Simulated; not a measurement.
Entries from a set of simulations; values are calculated unless marked as measured.

**I(V) of W(110) / 6.0 Å vacuum / W(110)**

The cell holds 22 atoms: 22 W. Its edges and angles: a = 2.741 Å, b = 2.741 Å, c = 64.757 Å, α = 90.0°, β = 90.0°, γ = 109.5°. It derives from W. Regions: left lead, 11 atoms (11 W); right lead, 11 atoms (11 W). Vacuum lies along c.

| Property | Result |
| --- | --- |
| method | plane-wave DFT, PBE, PAW files; density and current solved under bias between two reservoirs (Landauer), atoms on ideal sites; PAW set soft_1 (and 2 further levels or steps) |
| program | unnamed code |
| settings of one run | cutoff 420 eV, 7×7×1 k-mesh, Fermi-Dirac occupations, smearing width 0.1 eV, left face W(110), right face W(110), gap 6 A, plane to plane, PAW set soft 1 |
| cost | 2 runs, 68 min in all on 4 threads of Arm Neoverse V1, shared host (the runs of this entry) |
| notes | The program’s warnings: xc potential rough in thin density. Spin-orbit coupling is left out, which matters for W. |
| conductance at 0 V | 8.8e13 S/m² |
| current density at 0.3 V | 1.41e13 A/m² |
| current density at 0.6 V | 2.24e13 A/m² |
| current density at 1 V | 2.51e13 A/m² |
| current density at 1.5 V | 3.10e13 A/m² |
| current density at 2 V | 4.23e13 A/m² |
| voltage drop at 2 V | 1.93 V |

The junction passes 4.2e13 A/m² at 2 V and has a conductance of 8.8e13 S/m² at 0 V. With 0.081 G0 per surface cell the junction lies between tunnelling and contact.

[Hosts, paths, dates, database ids (printed as entryN), source tags and the programs' standing remarks are cut or masked in the printed files.]
